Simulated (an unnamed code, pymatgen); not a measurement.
# Diffraction from MgAgCl3 with Mg on site 3 exchanged with Ag on site 1

Space group Pm-3m (no. 221), a = 4.8259 Å.

```csv
site,atom,x,y,z
1a,Ag,0,0,0
3c,Cl,1/2,1/2,0
1b,Mg,1/2,1/2,1/2
```

The structure is made up (other elements in a known structure type) and was relaxed with DFT (PBEsol) in that symmetry; it need not be stable.

Simulated with pymatgen: kinematic powder X-ray diffraction, neutral independent atoms without anomalous dispersion, Lorentz-polarisation factor of an unpolarised beam without monochromator; no thermal factor.

Radiation: X-rays of λ = 0.5 Å; lines of intensity 0.1 or more. Sites are counted in the order of the table. The series: Mg on site 3 exchanged with Ag on site 1. At x = 0.5 the mixed sites hold 0.5 Ag, 0.5 Mg (multiplicity 1); 0.5 Mg, 0.5 Ag (multiplicity 1), and the other members scale with x.

Line positions don't change along the series; relative intensities do. Lines of equal d are named together, the strongest family first.

```
2θ (°)      hkl  x = 0   0.08    0.3    0.4    0.5
  5.94      100   16.2    9.4    0.2    4.3   13.9
  8.40      110   67.2   77.9   83.7   83.7   83.7
 10.30      111  100.0  100.0   66.9   51.7   38.4
 11.89      200   80.3   93.1  100.0  100.0  100.0
 13.30      210   10.9    6.8   <0.1    1.4    5.9
 14.58      211   33.4   38.8   41.6   41.6   41.6
 16.85      220   56.9   65.9   70.8   70.8   70.8
 17.88  221+300    6.0    3.8   <0.1    0.7    2.9
 18.86      310   15.8   18.3   19.6   19.6   19.6
 19.79      311   42.0   41.7   27.1   20.5   14.8
 20.68      222   19.9   23.1   24.8   24.8   24.8
 21.53      320    2.7    1.8   <0.1    0.3    1.3
 22.35      321   18.4   21.3   22.9   22.9   22.9
 23.92      400    9.3   10.8   11.7   11.7   11.7
 24.67  410+322    3.6    2.3   <0.1    0.4    1.6
 25.39  411+330    9.0   10.4   11.2   11.2   11.2
 26.10      331   17.7   17.5   11.3    8.6    6.2
 26.79      420   25.8   29.9   32.1   32.1   32.1
 27.47      421    2.6    1.7   <0.1    0.3    1.2
 28.12      332    4.2    4.8    5.2    5.2    5.2
 29.40      422   18.9   21.9   23.5   23.5   23.5
 30.02  430+500    1.2    0.8   <0.1    0.1    0.6
 30.63  431+510    9.1   10.6   11.3   11.3   11.3
 31.23  511+333   13.4   13.3    8.6    6.5    4.7
 32.40  432+520    2.4    1.5   <0.1    0.2    1.0
 32.97      521    4.6    5.3    5.7    5.7    5.7
 34.08      440    5.6    6.5    7.0    7.0    7.0
 34.63  522+441    1.3    0.8   <0.1    0.1    0.5
```

Among lines that reach an intensity of 2 and stay in both lists, at x = 0.5 200 rises most in proportion (80.3 to 100.0) and 311 falls most (42.0 to 14.8). Each list is scaled to its own strongest line, so a change of that line moves all others; ratios of lines are what counts.

The contrast between Mg and Ag is 35 electrons for X-rays and 0.55 fm for neutrons (5.375 and 5.922 fm).

The same ends with neutrons of λ = 1.1545 Å (isotropic B of 0.89 Å² (Ag), 1.24 Å² (Cl) and 1.36 Å² (Mg)), 2θ from 1° to 80°, the lines of either list (24 at most); a dash means under 0.1:

| 2θ (°) | hkl | x = 0 | 0.5 |
| --- | --- | --- | --- |
| 13.74 | 100 | 21.4 | 24.2 |
| 19.48 | 110 | 0.8 | 0.8 |
| 23.91 | 111 | 97.2 | 93.1 |
| 27.68 | 200 | 100.0 | 100.0 |
| 31.03 | 210 | 15.4 | 17.9 |
| 34.08 | 211 | 0.5 | 0.5 |
| 39.55 | 220 | 93.0 | 93.0 |
| 42.06 | 221+300 | 9.7 | 11.6 |
| 44.45 | 310 | 0.3 | 0.3 |
| 46.75 | 311 | 69.6 | 65.6 |
| 48.96 | 222 | 38.6 | 38.6 |
| 51.10 | 320 | 4.8 | 6.0 |
| 53.17 | 321 | 0.5 | 0.5 |
| 57.17 | 400 | 20.3 | 20.3 |
| 59.10 | 410+322 | 6.7 | 8.5 |
| 60.99 | 411+330 | 0.3 | 0.3 |
| 62.85 | 331 | 35.6 | 33.0 |
| 64.68 | 420 | 60.8 | 60.8 |
| 66.48 | 421 | 4.9 | 6.4 |
| 68.26 | 332 | 0.1 | 0.1 |
| 71.75 | 422 | 47.7 | 47.7 |
| 73.46 | 430+500 | 2.4 | 3.2 |
| 75.17 | 431+510 | 0.4 | 0.4 |
| 76.86 | 511+333 | 29.9 | 27.3 |

Wall times in the study that this comes from, which may hold more runs than are used here (MgAgCl3), all on 4 threads of Intel Xeon Platinum 8559C (Emerald Rapids), shared host:

| program | run | level | atoms | k-mesh | cutoff | runs | wall time |
| --- | --- | --- | --- | --- | --- | --- | --- |
| pymatgen | X-ray powder pattern | – | – | – | – | 5 | 1.1 s each |
| pymatgen | neutron powder pattern | – | – | – | – | 2 | 1.1 s each |
| unnamed code | cell relaxation | PBEsol | 5 | 6×6×6 | 420 eV | 1 | 3.7 s |

[Logs are printed without paths, hosts, clocks, repeated set-up lines and the standing remarks that a program may print on its own settings, such as how far it seeks lower states.]

[A formula made up here can match a known compound.]
